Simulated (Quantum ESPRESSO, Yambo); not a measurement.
Two runs on Sb (buckled honeycomb monolayer).

The cell holds 2 atoms: 2 Sb. Cell: a = 4.127 Å, b = 4.127 Å, c = 14.000 Å, α = 90.0°, β = 90.0°, γ = 120.0°. Vacuum lies along c.

```
Sb
1.0
     4.12715    0.00000    0.00000
    -2.06358    3.57422    0.00000
     0.00000    0.00000   14.00000
Sb
2
Direct
  0.33333 0.66667 0.44158
  0.66667 0.33333 0.55842
```

The structure was relaxed with PBE. The runs that relaxed it are not among those shown. Spin-orbit coupling is left out unless a run names it.

The first (Yambo, G0W0 on PBE, norm-conserving files, 6×6×1 mesh, 142 bands, screening to 129.3 eV, Godby-Needs plasmon pole) moved the gap on the mesh from 1.31 eV to 2.33 eV.

**Question.** What gap does the second give (Yambo, G0W0 on PBE, norm-conserving files, 6×6×1 mesh, 289 bands, screening to 163.3 eV, Godby-Needs plasmon pole)?

2.37 eV, that is +0.05 eV from the first. More bands and a higher cutoff deepen the correlation part, unequally for the two edges.

In the G0W0 run levels were corrected at 2 k points alone, so a gap called «on the mesh» is the least over those, and an edge elsewhere would be missed.

The norm-conserving file of at least one element keeps a d shell over frozen s and p shells of the same row. Exchange with those shells is missing from the self-energy, an error of 0.3 to 0.9 eV in cases checked, whose sign depends on which edge lies on those atoms.

Wall times in the study that this comes from, which may hold more runs than are used here (PBE, Sb, 2 atoms, cutoff 72 Ry), all on 4 MPI ranks of Arm Neoverse V2, shared host:

| program | run | k-mesh | bands | wall time |
| --- | --- | --- | --- | --- |
| Quantum ESPRESSO's pw.x | SCF | 9×9×1 | – | 13 s |
| Quantum ESPRESSO's pw.x | states at fixed density | 6×6×1 | 289 | 91 s |

Each time is that of one step. Some steps read the files of earlier runs, which need not all be listed here.

[Paths, hosts, dates, memory and timing lines, banners, echoed tables and standing remarks are left out of the program output.]

[Logs are printed without paths, hosts, clocks, repeated set-up lines and the standing remarks that a program may print on its own settings, such as how far it seeks lower states.]

[Runs of the session that timed out or met a known fault of the program may be left out.]

[Hosts, paths, dates, database ids (printed as entryN), source tags and the programs' standing remarks are cut or masked in the printed files.]

[This study's Quantum ESPRESSO runs used version 7.5.]
